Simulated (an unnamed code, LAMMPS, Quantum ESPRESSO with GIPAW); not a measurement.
# NMR parameters of a model of aluminosilicate glass, Si5Al4Li14O23, part 3 of 3

LAMMPS, the unnamed code and Quantum ESPRESSO with GIPAW; PBE.

So far. Step 3 (Electric field gradients): The largest coupling is 10.4 MHz, on Al8 (Al[4]).

## Step 5: Shieldings

Level of this step: DFT, PBE, plane-wave PAW (pslibrary 1.0.0 recipes), scalar-relativistic, GIPAW shieldings (Quantum ESPRESSO with GIPAW).

Linear response to a magnetic field of long wavelength gives the induced current, and from it the shielding tensor of every atom at once.

nmr.in

```
&inputgipaw
  job = 'nmr'
  prefix = 'x'
  tmp_dir = './tmp/'
  restart_mode = 'from_scratch'
  verbosity = 'low'
  q_gipaw = 0.01
  spline_ps = .true.
  conv_threshold = 1.0d-12
  use_nmr_macroscopic_shape = .false.
  pawproj(1) = .true.
  pawproj(2) = .true.
  pawproj(3) = .true.
  pawproj(4) = .true.
/
```

The run is started by

```console
> mpirun -np 4 gipaw.x -in nmr.in > nmr.out
```

What it wrote:

```text
[banner, memory and clock lines left out]
[a note of our patched build left out]

     Parallelizing q-star over 1 images

     IMPORTANT: XC functional enforced from input :
     Exchange-correlation= PBE
                           (   1   4   3   4   0   0   0)
     Any further DFT definition will be discarded
     Please, verify this is what you really want

     Check: negative core charge=   -0.000003
[...]
alpha_pv=     86.7219 eV

     spline_ps is .false., expect some extrapolation errors

     q-space interpolation up to    60.00 Rydberg

     GIPAW job: nmr
     NMR macroscopic correction: no
[...]
Computing the magnetic susceptibility     isolve=0    ethr=  0.1000E-11
     Starting from scratch
     k-point #    1 of     1      pool #  1

     End of magnetic susceptibility calculation

     f-sum rule (1st term):
          -185.6137          0.3272          0.1049
             0.3241       -185.6006          0.1485
             0.1004          0.1456       -185.4340

     f-sum rule (2nd term):
            -3.4727         -0.0168          0.0080
            -0.0169         -3.4842          0.0155
             0.0079          0.0150         -3.4762

     f-sum rule (should be  -188.9868):
          -189.0863          0.3104          0.1129
             0.3072       -189.0848          0.1641
             0.1083          0.1606       -188.9102

[... susceptibilities left out ...]
     Contributions to the NMR chemical shifts: -------------------------------

     Macroscopic shape contribution in ppm:                    0.00
             0.0000          0.0000          0.0000
             0.0000          0.0000          0.0000
             0.0000          0.0000          0.0000

     Core contribution in ppm:

     Atom  1  Si  pos: (  0.868749  0.086829  0.451456)  core sigma:         837.79
     Atom  2  Si  pos: (  0.703106  0.928546  0.959784)  core sigma:         837.79
     Atom  3  Si  pos: (  0.913375  0.658691  0.705075)  core sigma:         837.79
     Atom  4  Si  pos: (  0.162539  0.716420  0.113628)  core sigma:         837.79
     Atom  5  Si  pos: (  0.587865  0.495029  0.556970)  core sigma:         837.79
     Atom  6  Al  pos: (  0.181637  0.903987  0.461316)  core sigma:         766.76
     Atom  7  Al  pos: (  0.093757  0.323902  0.675230)  core sigma:         766.76
     Atom  8  Al  pos: (  0.614011  0.302748  0.206124)  core sigma:         766.76
     Atom  9  Al  pos: (  0.435476  0.139941  0.703601)  core sigma:         766.76
     Atom 10  Li  pos: (  0.752352  0.261918  0.867645)  core sigma:           0.00
     Atom 11  Li  pos: (  0.290950  0.666939  0.817011)  core sigma:           0.00
     Atom 12  Li  pos: (  0.055601 -0.007066  0.828491)  core sigma:           0.00
     Atom 13  Li  pos: (  0.311175  0.564426  0.421536)  core sigma:           0.00
     Atom 14  Li  pos: (  0.961676  0.450775  0.352538)  core sigma:           0.00
[...]
Atom 23  Li  pos: (  0.019201  0.031457  0.102909)  core sigma:           0.00
     Atom 24  O   pos: (  0.251429  0.222552  0.812458)  core sigma:         271.07
     Atom 25  O   pos: (  0.585091  0.308851  0.659043)  core sigma:         271.07
     Atom 26  O   pos: (  0.806784  0.244818  0.322808)  core sigma:         271.07
     Atom 27  O   pos: (  0.437147  0.161702  0.177325)  core sigma:         271.07
     Atom 28  O   pos: (  0.538136  0.473682  0.351194)  core sigma:         271.07
[...]
Atom 46  O   pos: (  0.789932  0.765393  0.841024)  core sigma:         271.07

     Bare contribution in ppm:

     Atom  1  Si  pos: (  0.868749  0.086829  0.451456)  bare sigma:         -27.65
[...]
Atom  2  Si  pos: (  0.703106  0.928546  0.959784)  bare sigma:         -27.12
[...]
Atom  3  Si  pos: (  0.913375  0.658691  0.705075)  bare sigma:         -27.19
[...]
Atom 22  Li  pos: (  0.562359  0.858552  0.622042)  Total sigma:          80.36
[...]
Li     22    anisotropy:      8.56    eta:    0.5352
[...]
Atom 23  Li  pos: (  0.019201  0.031457  0.102909)  Total sigma:          79.27
[...]
Li     23    anisotropy:    -13.15    eta:    0.7377
[...]
Atom 24  O   pos: (  0.251429  0.222552  0.812458)  Total sigma:         219.76
[...]
O      24    anisotropy:    -45.89    eta:    0.5865
[...]
Atom 25  O   pos: (  0.585091  0.308851  0.659043)  Total sigma:         195.28
[...]
O      25    anisotropy:     67.45    eta:    0.4770
[...]
Atom 26  O   pos: (  0.806784  0.244818  0.322808)  Total sigma:         193.78
[...]
O      26    anisotropy:     58.97    eta:    0.5166
[...]
Atom 27  O   pos: (  0.437147  0.161702  0.177325)  Total sigma:         205.23
[...]
O      27    anisotropy:     42.38    eta:    0.3003
[...]
Atom 28  O   pos: (  0.538136  0.473682  0.351194)  Total sigma:         191.28
[...]
O      28    anisotropy:     56.01    eta:    0.2220
[...]
Atom 29  O   pos: (  0.050621  0.025324  0.346086)  Total sigma:         183.26
[...]
O      29    anisotropy:     46.16    eta:    0.2750
[...]
Atom 30  O   pos: (  0.657846  0.414151  1.045393)  Total sigma:         209.05
[...]
O      30    anisotropy:     60.31    eta:    0.5774
[...]
Atom 31  O   pos: (  0.365781  0.009520  0.530384)  Total sigma:         221.45
[...]
O      31    anisotropy:     34.56    eta:    0.1843
[...]
Atom 32  O   pos: ( -0.009016  0.499220  0.796259)  Total sigma:         197.94
[...]
O      32    anisotropy:     54.66    eta:    0.5329
[...]
Atom 33  O   pos: (  0.611553  0.838223  0.098573)  Total sigma:         195.12
[...]
O      33    anisotropy:     69.89    eta:    0.0416
[...]
Atom 34  O   pos: (  0.159917  0.392160  0.473048)  Total sigma:         193.51
[...]
O      34    anisotropy:    -43.43    eta:    0.6521
[...]
Atom 35  O   pos: (  0.072139  0.793929  0.631838)  Total sigma:         210.74
[...]
O      35    anisotropy:     75.95    eta:    0.2563
[...]
Atom 36  O   pos: (  0.790460  0.580708  0.547710)  Total sigma:         179.47
[...]
O      36    anisotropy:     56.16    eta:    0.1938
[...]
Atom 37  O   pos: (  0.856821  0.055173  0.985310)  Total sigma:         182.15
[...]
O      37    anisotropy:     63.52    eta:    0.2984
[...]
Atom 38  O   pos: (  0.455688  0.636689  0.636083)  Total sigma:         194.83
[...]
O      38    anisotropy:     58.65    eta:    0.7320
[...]
Atom 39  O   pos: (  0.970109  0.637419  0.182721)  Total sigma:         188.75
[...]
O      39    anisotropy:     50.22    eta:    0.3704
[...]
Atom 40  O   pos: (  0.166752  0.894153  1.024352)  Total sigma:         188.27
[...]
O      40    anisotropy:     63.52    eta:    0.5892
[...]
Atom 41  O   pos: (  0.718768  0.951531  0.455838)  Total sigma:         194.48
[...]
O      41    anisotropy:     53.37    eta:    0.3175
[...]
Atom 42  O   pos: (  0.931536  0.150499  0.646300)  Total sigma:         182.60
[...]
O      42    anisotropy:     34.55    eta:    0.3734
[...]
Atom 43  O   pos: (  0.267055  0.770777  0.298296)  Total sigma:         192.84
[...]
O      43    anisotropy:     45.02    eta:    0.3661
[...]
Atom 44  O   pos: (  0.283204  0.572928  0.016428)  Total sigma:         187.25
[...]
O      44    anisotropy:     50.12    eta:    0.6606
[...]
Atom 45  O   pos: (  0.550243 -0.013222  0.837185)  Total sigma:         208.73
[...]
O      45    anisotropy:     79.35    eta:    0.1549
[...]
Atom 46  O   pos: (  0.789932  0.765393  0.841024)  Total sigma:         192.14
[...]
O      46    anisotropy:     84.73    eta:    0.1027
[...]
```

Hardware: 4 MPI ranks of Arm Neoverse V2, shared host.

This build of gipaw.x prints that it isn't audited and that its numbers are no references by themselves.

The f-sum rule, a check on cutoff and mesh, is missed by at most 0.100 electrons on its diagonal, or 0.002 an atom. Its off-diagonal terms don't vanish on a single k-point.

## Step 6: NMR parameters atom by atom

To read the numbers as a spectroscopist would, each atom is sorted by its first and second neighbours.

Shifts follow from reference lines fitted to measured solids with this functional and these files. 29Si: δ = (307.6 − σ) / 1.246, zero at TMS, fitted to 11 measured sites in Al2Si2O5(OH)4, Al2SiO5, BaSiO3, Li2Si2O5, LiAlSi2O6, Mg3Si4O10(OH)2, Na2Si2O5, SiO2 and SrLi2SiO4 and others, with a scatter of 1.4 ppm (standard error over the points kept); 27Al: δ = (560.1 − σ) / 0.902, zero at aqueous Al3+, fitted to 7 measured sites in Al2O3, Al2PO4(OH)3, Al2SiO5, AlOOH, AlPO4 and Na2Al2B2O7, with a scatter of 4.0 ppm (standard error over the points kept); 7Li: δ = (88.02 − σ), zero at aqueous Li+, fitted to 7 measured sites in Li2CO3, Li2O, Li2S, Li2Si2O5, Li3PO4, LiF and SrLi2SiO4, with a scatter of 0.56 ppm (standard error over the points kept); 17O: δ = (263.5 − σ) / 1.182, zero at liquid water, fitted to 7 measured sites in Al2O3, Li2SO4·H2O, MgO, Na2Si2O5 and SiO2, with a scatter of 5.0 ppm (standard error over the points kept). Those crystals were relaxed in atoms and cell by the unnamed code on the PAW set used for this model (soft_1). The σ that goes into the lines is σ_iso plus the shape term of a spherical sample, 7.7 ppm here. The silicon line rests on four-coordinate oxides alone. Of the shifts, all of 27Al (fitted from 12.6 to 70.3 ppm) lie beyond the fitted range, where the error can exceed the scatter.

The shieldings hold no macroscopic shape term. Neighbours count within bond cut-offs, each next neighbour once, also across a shared edge; Qn counts bridges to any network cation, and angles are those at anions between two network cations; modifiers count anions within a fixed reach (Li 2.6, Na and Ca 3.0, Sr 3.2, Ba 3.4, K 3.45 Å to O), and bonds to H stay out of an anion's mean; (×n) marks like atoms. Qn is a tetrahedron with n bridging anions; a number in brackets is a coordination number. C_Q is for 27Al, 7Li and 17O.

```tsv
atom	surroundings	further	mean bond (Å)	bridge angle (°)	σ_iso (ppm)	span (ppm)	δ_iso (ppm)	C_Q (MHz)	η_Q
Si1	Q3	next 3 Al	1.651	127	396.2	73.3	-77.3	-	-
Si2	Q2	next 1 Al, 1 Si	1.650	160	403.2	121.7	-82.9	-	-
Si3	Q4	next 2 Al, 2 Si	1.643	140	413.9	44.8	-91.5	-	-
Si4	Q1	next 1 Al	1.653	125	388.4	66.1	-71.0	-	-
Si5	Q3	next 2 Al, 1 Si	1.651	131	400.8	79.5	-81.0	-	-
Al6	Al[4]	next 1 Al, 3 Si	1.767	134	485.1	27.1	74.4	2.53	0.86
Al7	Al[4]	next 1 Al, 2 Si	1.787	120	472.2	64.4	88.8	-7.57	0.24
Al8	Al[4]	next 2 Si	1.782	131	472.8	84.1	88.1	10.40	0.20
Al9	Al[4]	next 2 Al, 2 Si	1.778	138	487.2	32.8	72.2	6.44	0.34
Li10	Li[5]	-	2.201	-	80.80	9.5	-0.52	-0.350	0.42
Li11	Li[4]	-	2.206	-	81.01	15.7	-0.74	0.342	0.68
Li12	Li[5]	-	2.164	-	81.10	6.3	-0.83	0.190	0.98
Li13	Li[4]	-	1.936	-	79.13	12.7	1.14	0.296	0.16
Li14	Li[4]	-	2.027	-	79.82	12.1	0.45	-0.257	0.59
Li15	Li[4]	-	2.047	-	79.76	13.9	0.51	0.327	0.83
Li16	Li[4]	-	2.024	-	79.56	16.9	0.72	0.341	0.72
Li17	Li[4]	-	2.114	-	80.51	12.2	-0.24	-0.330	0.76
Li18	Li[4]	-	2.055	-	79.51	17.7	0.76	0.429	0.29
Li19	Li[4]	-	2.015	-	79.63	10.9	0.64	-0.262	0.23
Li20	Li[5]	-	2.141	-	80.21	7.2	0.06	-0.209	0.48
Li21	Li[4]	-	2.101	-	80.27	11.5	0.00	-0.199	0.57
Li22	Li[5]	-	2.120	-	80.36	10.1	-0.09	0.280	0.40
Li23	Li[3]	-	1.887	-	79.27	16.4	1.00	-0.403	0.45
O24	bridging Al-O-Al	near 2 Li	1.783	115	219.8	-	30.5	-2.15	0.62
O25	bridging Al-O-Si	near 1 Li	1.709	138	195.3	-	51.2	-4.74	0.47
O26	bridging Al-O-Si	near 1 Li	1.722	137	193.8	-	52.4	-4.06	0.53
O27	non-bridging Al-O	near 4 Li	1.762	-	205.2	-	42.8	-1.94	0.61
O28	bridging Al-O-Si	near 2 Li	1.737	126	191.3	-	54.6	-3.69	0.29
O29	bridging Al-O-Si	near 2 Li	1.728	121	183.3	-	61.4	-3.02	0.69
O30	non-bridging Al-O	near 4 Li	1.738	-	209.0	-	39.5	-0.83	0.55
O31	bridging Al-O-Al	near 3 Li	1.757	143	221.4	-	29.0	-2.66	0.05
O32	bridging Al-O-Si	near 2 Li	1.735	121	197.9	-	48.9	-3.79	0.54
O33	non-bridging Si-O	near 4 Li	1.620	-	195.1	-	51.3	-3.14	0.31
O34	non-bridging Al-O	near 3 Li	1.726	-	193.5	-	52.7	-1.62	0.91
O35	bridging Al-O-Si	near 2 Li	1.708	149	210.7	-	38.1	-4.57	0.29
O36	bridging Si-O-Si	near 2 Li	1.679	130	179.5	-	64.6	-5.16	0.61
O37	non-bridging Si-O	near 3 Li	1.606	-	182.2	-	62.3	-3.31	0.23
O38	non-bridging Si-O	near 3 Li	1.617	-	194.8	-	51.6	-3.27	0.16
O39	non-bridging Si-O	near 3 Li	1.642	-	188.7	-	56.7	-3.20	0.18
O40	non-bridging Si-O	near 4 Li	1.647	-	188.3	-	57.1	-3.13	0.24
O41	non-bridging Si-O	near 3 Li	1.619	-	194.5	-	51.9	-3.39	0.12
O42	bridging Al-O-Si	near 2 Li	1.728	124	182.6	-	61.9	-4.34	0.21
O43	bridging Al-O-Si	near 2 Li	1.724	125	192.8	-	53.2	-3.73	0.19
O44	non-bridging Si-O	near 3 Li	1.632	-	187.2	-	58.0	-3.09	0.18
O45	bridging Al-O-Si	near 2 Li	1.741	157	208.7	-	39.8	-4.60	0.16
O46	bridging Si-O-Si	near 2 Li	1.669	162	192.1	-	53.8	-6.24	0.14
```

Gathered by surroundings (P_Q = |C_Q| (1 + η²/3)^½):

```tsv
nucleus	surroundings	atoms	scale	mean (ppm)	range (ppm)	mean P_Q (MHz)
29Si	Q1	1	δ_iso	-71.0	-	-
29Si	Q3	2	δ_iso	-79.1	-81.0 to -77.3	-
29Si	Q2	1	δ_iso	-82.9	-	-
29Si	Q4	1	δ_iso	-91.5	-	-
27Al	Al[4]	4	δ_iso	80.9	72.2 to 88.8	6.87
7Li	Li[3]	1	δ_iso	1.00	-	0.416
7Li	Li[4]	9	δ_iso	0.36	-0.74 to 1.14	0.327
7Li	Li[5]	4	δ_iso	-0.35	-0.83 to 0.06	0.271
17O	bridging Si-O-Si	2	δ_iso	59.2	53.8 to 64.6	5.87
17O	non-bridging Si-O	7	δ_iso	55.5	51.3 to 62.3	3.24
17O	bridging Al-O-Si	9	δ_iso	51.3	38.1 to 61.9	4.17
17O	non-bridging Al-O	3	δ_iso	45.0	39.5 to 52.7	1.59
17O	bridging Al-O-Al	2	δ_iso	29.7	29.0 to 30.5	2.47
```

Simulated spectrum: 29Si MAS at 15 kHz, 16.4 T (138.8 MHz), lines broadened by 2 ppm; rigid lattice, with dipolar and J couplings left out.

δ (ppm), intensity and a bar:
```
     41.7       0.00 
     34.2       0.00 
     27.2       0.00 
     20.2       0.00 
     13.1       0.00 
      6.1       0.00 
     -1.4       0.00 
     -8.4       0.00 
    -15.5       0.00 
    -22.5       0.00 
    -29.5       0.00 
    -37.0       0.00 
    -44.1       0.00 
    -51.1       0.00 
    -58.1       0.00 
    -65.1       0.01 
    -71.2       0.88 ##########################
    -72.7       0.19 ######
    -77.2       0.90 ###########################
    -79.7       0.38 ###########
    -81.2       1.00 ##############################
    -86.7       0.03 #
    -91.7       0.85 #########################
    -93.7       0.06 ##
   -100.8       0.00 
   -108.3       0.00 
   -115.3       0.00 
   -122.3       0.00 
   -129.4       0.00 
   -136.4       0.00 
   -143.9       0.00 
   -150.9       0.00 
   -158.0       0.00 
   -165.0       0.00 
   -172.0       0.00 
   -179.5       0.00 
   -186.6       0.00 
   -193.6       0.00 
   -200.6       0.00 
   -207.6       0.00
```

Well-separated maxima, weaker and overlapping ones left out (ppm: height): -71.2: 0.88, -77.2: 0.90, -81.2: 1.00, -91.7: 0.85. Spinning sidebands lie 108 ppm apart.

Simulated spectrum: 27Al fast MAS, 20 T (222.1 MHz), central transition to second order, lines broadened by 2 ppm; rigid lattice, with dipolar and J couplings and satellite transitions left out.

(δ (ppm), intensity): (96.7, 0.00), (95.2, 0.00), (93.8, 0.00), (92.3, 0.00), (90.8, 0.00), (89.4, 0.01), (87.9, 0.06), (86.5, 0.18), (85.0, 0.30), (83.5, 0.32), (82.1, 0.33), (80.6, 0.33), (79.2, 0.34), (77.7, 0.28), (76.2, 0.21), (74.8, 0.50), (73.4, 1.00), (73.3, 0.99), (71.9, 0.44), (70.4, 0.36), (68.9, 0.45), (67.5, 0.38), (66.0, 0.34), (64.6, 0.27), (63.1, 0.15), (61.6, 0.07), (60.2, 0.05), (58.7, 0.02), (57.3, 0.02), (55.8, 0.01), (54.3, 0.00), (52.9, 0.00), (51.4, 0.00), (50.0, 0.00), (48.5, 0.00), (47.0, 0.00), (45.7, 0.00)

Well-separated maxima, weaker and overlapping ones left out (ppm: height): 79.2: 0.34, 73.4: 1.00, 68.9: 0.45.

Simulated spectrum: 7Li fast MAS, 14.1 T (233.3 MHz), central transition to second order, lines broadened by 0.8 ppm; rigid lattice, with dipolar and J couplings and satellite transitions left out.

δ (ppm), intensity and a bar:
```
     4.41       0.00 
     4.17       0.00 
     3.92       0.00 
     3.68       0.01 
     3.43       0.01 
     3.19       0.01 
     2.94       0.01 
     2.69       0.01 
     2.45       0.02 
     2.20       0.02 #
     1.96       0.04 #
     1.71       0.08 ##
     1.46       0.20 ######
     1.22       0.42 #############
     0.97       0.70 #####################
     0.73       0.94 ############################
     0.54       1.00 ##############################
     0.48       1.00 ##############################
     0.24       0.92 ############################
    -0.01       0.86 ##########################
    -0.26       0.78 #######################
    -0.50       0.69 #####################
    -0.75       0.59 ##################
    -0.99       0.41 ############
    -1.24       0.21 ######
    -1.48       0.09 ###
    -1.73       0.04 #
    -1.98       0.02 #
    -2.22       0.02 
    -2.47       0.01 
    -2.71       0.01 
    -2.96       0.01 
    -3.21       0.01 
    -3.45       0.01 
    -3.70       0.00 
    -3.94       0.00 
    -4.17       0.00
```

Well-separated maxima, weaker and overlapping ones left out (ppm: height): 0.54: 1.00.

## Step 7: Result

One setting is changed on the same model to see how far the values hang on it.

Mean and r.m.s. change of σ_iso (ppm) by element against the run above.

```tsv
run	Si mean	Si r.m.s.	Al mean	Al r.m.s.	Li mean	Li r.m.s.	O mean	O r.m.s.
atoms and cell as quenched, not relaxed by DFT	+8.7	9.4	-1.3	4.2	+0.1	0.4	+6.8	8.5
```

## Step 8: Outcome

```json
{
 "non-bridging anions per network cation": "1.11",
 "29Si in Q1": "1 atom, mean δ_iso -71.0 ppm",
 "29Si in Q3": "2 atoms, mean δ_iso -79.1 ppm",
 "29Si in Q2": "1 atom, mean δ_iso -82.9 ppm",
 "29Si in Q4": "1 atom, mean δ_iso -91.5 ppm",
 "27Al, Al with 4 neighbours": "4 atoms, mean δ_iso 80.9 ppm, mean P_Q 6.87 MHz",
 "7Li, Li with 3 neighbours": "1 atom, mean δ_iso 1.00 ppm, mean P_Q 0.42 MHz",
 "7Li, Li with 4 neighbours": "9 atoms, mean δ_iso 0.36 ppm, mean P_Q 0.33 MHz",
 "7Li, Li with 5 neighbours": "4 atoms, mean δ_iso -0.35 ppm, mean P_Q 0.27 MHz",
 "17O, bridging Si-O-Si": "2 atoms, mean δ_iso 59.2 ppm, mean P_Q 5.87 MHz",
 "17O, non-bridging Si-O": "7 atoms, mean δ_iso 55.5 ppm, mean P_Q 3.24 MHz",
 "17O, bridging Al-O-Si": "9 atoms, mean δ_iso 51.3 ppm, mean P_Q 4.17 MHz",
 "17O, non-bridging Al-O": "3 atoms, mean δ_iso 45.0 ppm, mean P_Q 1.59 MHz",
 "17O, bridging Al-O-Al": "2 atoms, mean δ_iso 29.7 ppm, mean P_Q 2.47 MHz"
}
```

In words: The 46 atoms fall into 13 classes of surroundings; 29Si covers δ_iso -91.5 to -71.0 ppm over Q1, Q3, Q2 and Q4. The mean 29Si shift doesn't fall clearly at every step from Q1 to Q4 here (-11.9, +3.8 and -12.4 ppm per bridge), as the usual order would have it; the next neighbours differ from site to site, which moves the shift too. The 7Li shift falls as the mean bond lengthens (correlation -0.93 over 14 atoms). Non-bridging oxygens have smaller couplings than bridging ones (mean P_Q 2.7 against 4.2 MHz), as their bonds to the modifiers are more ionic. Al-O-Si bridges have a mean P_Q of 4.2 MHz and Si-O-Si bridges 5.9 MHz, the drop that parts them in ¹⁷O MQMAS. Over the 9 sites of class Li[4], δ_iso falls with the mean bond length, by 0.074 ppm for each 0.01 Å (correlation -0.96). Over the 9 sites of class bridging Al-O-Si, δ_iso falls with the mean bridging angle, by 0.51 ppm for each degree (correlation -0.82). The cell grew by 2.6 % in volume. With atoms and cell as quenched, not relaxed by DFT the shieldings of Si move most, by 9.4 ppm r.m.s. The shares of structural units belong to this one small cell, cooled at 20 K/ps, and are not those of a real glass; strain and the lack of motion tend to raise C_Q of tetrahedral and modifier sites. Non-bridging oxygen on aluminium is rare in real glasses unless modifiers are in large excess, and a fast quench makes more of it. In tests on four oxide crystals this set-up gave field gradients 4 to 9 % above those of a second PAW code at oxygen, and 6 % below at Al in corundum. The response used a single k-point, (¼, ¼, ¼). In tests on three oxide cells of about 25 atoms that left errors of 1 to 3.5 ppm on Si and Al, under 1 ppm on B, Li and H and 5 to 12 ppm on O (r.m.s., against a shifted 2×2×2 mesh); other nuclei were not tested. Spans missed by up to 10 ppm on Si and Al and by tens of ppm on O, so none are given for anions.

[Banner, clock, file and message-heading lines were taken out of the pw.x and gipaw.x logs.]

[Logs are printed without paths, hosts, clocks, repeated set-up lines and the standing remarks that a program may print on its own settings, such as how far it seeks lower states.]

[Hosts, paths, dates, database ids (printed as entryN), source tags and the programs' standing remarks are cut or masked in the printed files.]

[Where a shifted k mesh is named, it is that of the shielding runs; field gradients and relaxations by the unnamed code can have run on the unshifted mesh.]

[This study's Quantum ESPRESSO runs used a patched development version (8.0dev).]
